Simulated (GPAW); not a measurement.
# Work function of 2H-NbSSe monolayer at several levels, part 2 of 2

How far do functional and basis move the work function of 2H-NbSSe monolayer?

GPAW 26.7.0; GPAW, PAW setups; layer in a repeated cell with vacuum, relaxation of atoms and in-plane cell (the session's first sound run).

So far, upper work function (eV): step 3 (plane waves, PBE) 5.86; step 4 (self-consistent run: xc = "RPBE") 5.77; step 5 (self-consistent run: xc = "LDA") 6.09; step 6 (OptPBE vdW: xc = "optPBE-vdW", GPAW, PAW setups, GPAW) 6.07; step 7 (self-consistent run: xc = "vdW-DF2", GPAW, PAW setups, GPAW) 6.18.

### 8. Self-consistent run: xc = "revPBE"

The same geometry under revPBE, to see how far the functional moves the levels against the vacuum.

The input, run.py:

```python
import json
import numpy as np
from ase import Atoms
from gpaw import GPAW, PW

slab = Atoms(
    ['Se', 'Nb', 'S'],
    positions=[
        [0.00000, 1.96903, 7.00000],
        [-0.00000, -0.00000, 8.72835],
        [0.00000, 1.96903, 10.22757]],
    cell=[[3.41046, -0.0, 0.0], [-1.70523, 2.95355, 0.0], [0.0, 0.0, 17.2276]],
    pbc=[True, True, False])

slab.calc = GPAW(mode=PW(400), xc='revPBE', kpts={'size': (9, 9, 1), 'gamma': True},
                 occupations={'name': 'fermi-dirac', 'width': 0.05}, nbands='160%',
                 convergence={'density': 1e-05}, maxiter=200,
                 poissonsolver={'dipolelayer': 'xy'},
                 symmetry={'tolerance': 1e-3}, txt='slab.txt')
result = {}
energy = slab.get_potential_energy()
fermi = slab.calc.get_fermi_level()
v = slab.calc.get_electrostatic_potential().mean((0, 1)) - fermi
n = slab.calc.get_pseudo_density().mean((0, 1))
L = slab.cell[2, 2]
z = np.arange(len(v)) * L / len(v)
low, high = slab.positions[:, 2].min(), slab.positions[:, 2].max()
below, above = np.interp([low - 4.8, high + 4.8], z, v)
slopes = [np.interp(x, z, np.gradient(v, z)) for x in (low - 4.8, high + 4.8)]
eps = np.array([[slab.calc.get_eigenvalues(k, s) for k in range(len(slab.calc.get_ibz_k_points()))]
                for s in range(slab.calc.get_number_of_spins())]) - fermi
top, bottom = eps[eps < 0].max(), eps[eps > 0].min()
dipole = slab.get_dipole_moment()[2]
print(f'energy {energy:.4f} eV, Fermi level {fermi:.4f} eV, dipole {dipole:.5f} e A')
print(f'potential 4.8 A off the faces, from the Fermi level: lower {below:.4f} eV, upper {above:.4f} eV')
print(f'slope of the potential there: lower {slopes[0]:.5f}, upper {slopes[1]:.5f} eV/A')
print(f'nearest levels on the mesh: {top:.4f} and {bottom:.4f} eV')
print('magnetic moment', round(slab.get_magnetic_moment(), 3))
result.update(energy=energy, fermi=fermi, dipole=dipole, below=below, above=above, slopes=slopes, edges=[top, bottom],
              z=z.tolist(), v=v.tolist(), n=n.tolist(), positions=slab.positions.tolist(),
              forces=slab.get_forces(apply_constraint=False).tolist(), moments=slab.get_magnetic_moments().tolist())
json.dump(result, open('result.json', 'w'))
```

The run is started by

```bash
OMP_NUM_THREADS=1 OPENBLAS_NUM_THREADS=1 python run.py
```

Run time: 7.7 s. Hardware: 1 thread of Intel Xeon 6975P-C (Granite Rapids), shared host; peak memory 0.18 GiB.

Numbers from this step:

```yaml
dipole_along_the_normal: -0.01330 e·Å
levels_nearest_the_fermi_level_on_the_mesh: -0.08710, 0.05853 eV from the Fermi level
upper_work_function: 5.769 eV
lower_work_function: 5.530 eV
```

Electrostatic potential energy of an electron (without an applied field's), less the Fermi level, planar mean against z:

```
z (Å)  electrostatic potential energy of an electron (without an applied field's), less the Fermi level, planar mean (eV)
  0.0                                                                                                                5.65
  0.5                                                                                                                5.53
  1.0                                                                                                                5.53
  1.5                                                                                                                5.53
  2.0                                                                                                                5.53
  2.5                                                                                                                5.53
  3.0                                                                                                                5.53
  3.5                                                                                                                5.53
  4.0                                                                                                                5.52
  4.5                                                                                                                5.50
  5.0                                                                                                                5.40
  5.5                                                                                                                4.98
  6.0                                                                                                                2.99
  6.5                                                                                                               -5.10
  7.0                                                                                                               -18.5
  7.5                                                                                                               -7.16
  8.0                                                                                                               -5.43
  8.5                                                                                                               -16.6
  9.0                                                                                                               -15.6
  9.5                                                                                                               -6.15
 10.0                                                                                                               -12.5
 10.5                                                                                                               -9.61
 11.0                                                                                                                1.92
 11.5                                                                                                                4.99
 12.0                                                                                                                5.61
 12.5                                                                                                                5.74
 13.0                                                                                                                5.76
 13.5                                                                                                                5.77
 14.0                                                                                                                5.77
 14.5                                                                                                                5.77
 15.0                                                                                                                5.77
 15.5                                                                                                                5.77
 16.0                                                                                                                5.77
 16.5                                                                                                                5.77
 17.0                                                                                                                5.73
```

The upper face's work function is 5.769 eV, against 5.860 eV in the first plane-wave PBE run at this geometry.

### 9. Real-space grid: mode = "fd"

A real-space grid is a second complete basis, so it checks the plane-wave result.

Edit run.py of step 8 so:

```diff
@@ -3,3 +3,3 @@
 from ase import Atoms
-from gpaw import GPAW, PW
+from gpaw import GPAW
 
@@ -14,3 +14,3 @@
 
-slab.calc = GPAW(mode=PW(400), xc='revPBE', kpts={'size': (9, 9, 1), 'gamma': True},
+slab.calc = GPAW(mode='fd', h=0.18, xc='PBE', kpts={'size': (9, 9, 1), 'gamma': True},
                  occupations={'name': 'fermi-dirac', 'width': 0.05}, nbands='160%',
```

Wall time 31 s (1 thread); peak memory 0.33 GiB.

Numbers from this step:

| Property | Result |
| --- | --- |
| dipole along the normal | -0.01261 e·Å |
| levels nearest the Fermi level on the mesh | -0.08816, 0.05926 eV from the Fermi level |
| upper work function | 5.860 eV |
| lower work function | 5.633 eV |

Electrostatic potential energy of an electron (without an applied field's), less the Fermi level, planar mean against z:

| z (Å) | electrostatic potential energy of an electron (without an applied field's), less the Fermi level, planar mean (eV) |
| --- | --- |
| 0 | 5.75 |
| 1 | 5.63 |
| 2 | 5.63 |
| 3 | 5.63 |
| 4 | 5.63 |
| 5 | 5.51 |
| 6 | 3.09 |
| 7 | -18.4 |
| 8 | -5.32 |
| 9 | -15.6 |
| 10 | -12.4 |
| 11 | 1.98 |
| 12 | 5.70 |
| 13 | 5.85 |
| 14 | 5.86 |
| 15 | 5.86 |
| 16 | 5.86 |
| 17 | 5.86 |

The upper face's work function is 5.860 eV, against 5.860 eV in the first plane-wave PBE run at this geometry.

### 10. Atomic orbitals: mode = "lcao"

Atom-centred orbitals end a few angstrom from the surface, which tests how much the density's tail matters.

Edit run.py of step 9 so:

```diff
@@ -14,4 +14,4 @@
 
-slab.calc = GPAW(mode='fd', h=0.18, xc='PBE', kpts={'size': (9, 9, 1), 'gamma': True},
-                 occupations={'name': 'fermi-dirac', 'width': 0.05}, nbands='160%',
+slab.calc = GPAW(mode='lcao', basis='dzp', h=0.18, xc='PBE', kpts={'size': (9, 9, 1), 'gamma': True},
+                 occupations={'name': 'fermi-dirac', 'width': 0.05}, nbands='120%',
                  convergence={'density': 1e-05}, maxiter=200,
```

The job ended after 58 s (1 thread; peak memory 0.25 GiB).

This step gave:

```
dipole along the normal                    : -0.01383 e·Å
levels nearest the Fermi level on the mesh : -0.09361, 0.06489 eV from the Fermi level
upper work function                        : 5.902 eV
lower work function                        : 5.654 eV
```

The upper face's work function is 5.902 eV, against 5.860 eV in the first plane-wave PBE run at this geometry.

### 11. The ladder

Times are for 1 thread of Intel Xeon 6975P-C (Granite Rapids), shared host. The series side by side:

```
no.         run  upper work function (eV)  lower work function (eV)   time  memory (GiB)
  1          pw                     5.860                     5.633  7.6 s          0.18
  2        RPBE                     5.771                     5.527  7.7 s          0.18
  3         LDA                     6.091                     5.914  7.9 s          0.17
  4  optPBE vdW                     6.067                     5.836   13 s          0.29
  5     vdW DF2                     6.180                     5.930   14 s          0.29
  6      revPBE                     5.769                     5.530  7.7 s          0.18
  7          fd                     5.860                     5.633   31 s          0.33
  8        lcao                     5.902                     5.654   58 s          0.25
```

### 12. Side by side

Results and costs are gathered.

This step: comparison of work functions, dipole and cost (GPAW 26.7.0).

Ladder, by row:

```
      step  code  work function, upper (eV)  work function, lower (eV)  dipole (e Å)  wall time (s)  peak memory (GiB)  threads
        pw  GPAW                       5.86                      5.633      -0.01259            7.6               0.18        1
      RPBE  GPAW                      5.771                      5.527      -0.01356           7.67               0.18        1
       LDA  GPAW                      6.091                      5.914     -0.009783           7.86               0.17        1
optPBE-vdW  GPAW                      6.067                      5.836      -0.01286          13.25               0.29        1
   vdW-DF2  GPAW                       6.18                       5.93      -0.01386          13.84               0.29        1
    revPBE  GPAW                      5.769                       5.53       -0.0133           7.68               0.18        1
        fd  GPAW                       5.86                      5.633      -0.01261          30.83               0.33        1
      lcao  GPAW                      5.902                      5.654      -0.01383          57.64               0.25        1
```

### 13. A changed run

One more run, with changed settings.

This step: GPAW, PAW setups; slab in vacuum (GPAW 26.7.0).

Edit run.py of step 10 so:

```diff
@@ -3,3 +3,3 @@
 from ase import Atoms
-from gpaw import GPAW
+from gpaw import GPAW, PW
 
@@ -14,5 +14,5 @@
 
-slab.calc = GPAW(mode='lcao', basis='dzp', h=0.18, xc='PBE', kpts={'size': (9, 9, 1), 'gamma': True},
-                 occupations={'name': 'fermi-dirac', 'width': 0.05}, nbands='120%',
-                 convergence={'density': 1e-05}, maxiter=200,
+slab.calc = GPAW(mode=PW(400), xc='PBE', kpts={'size': (9, 9, 1), 'gamma': True},
+                 occupations={'name': 'fermi-dirac', 'width': 1.0}, nbands='160%',
+                 convergence={'density': 1e-05}, maxiter=100,
                  poissonsolver={'dipolelayer': 'xy'},
```

Elapsed: 8.1 s, on 1 thread; peak memory 0.18 GiB.

The run finished. A setting was moved off its sound value on purpose, so it serves as a test and not as the result.

The fault put into the input: a smearing of electronvolts (width = 1.0).

Side by side:

```csv
quantity,this run,sound run,difference
dipole along the normal (e·Å),-0.017903,-0.012594,-0.00531
```

### 14. Results

```
work function, upper and lower face : 5.860 and 5.633 eV
dipole along the normal             : -0.0126 e Å
```

With plane waves and PBE the work function is 5.86 eV on the upper face and 5.63 eV on the lower. The two faces differ by 0.23 eV, the step that the slab's dipole makes (e p/(ε0 A) gives 0.23 eV), so the dipole layer is needed. Over the sound runs of the table the upper face's work function spans 5.769 (revPBE) to 6.180 eV (vdW-DF2). The relaxation of atoms and cell ran in a fully periodic cell without the dipole layer, so the atoms of this polar layer felt a small spurious field. The cell holds an odd number of electrons, so without spin polarisation it must come out metallic and without a moment, whatever its true state. The layer's cell and atoms come from the relaxation; spin-orbit coupling and temperature are left out.

[Logs are printed without paths, hosts, clocks, repeated set-up lines and the standing remarks that a program may print on its own settings, such as how far it seeks lower states.]

[Hosts, paths, dates, database ids (printed as entryN), source tags and the programs' standing remarks are cut or masked in the printed files.]
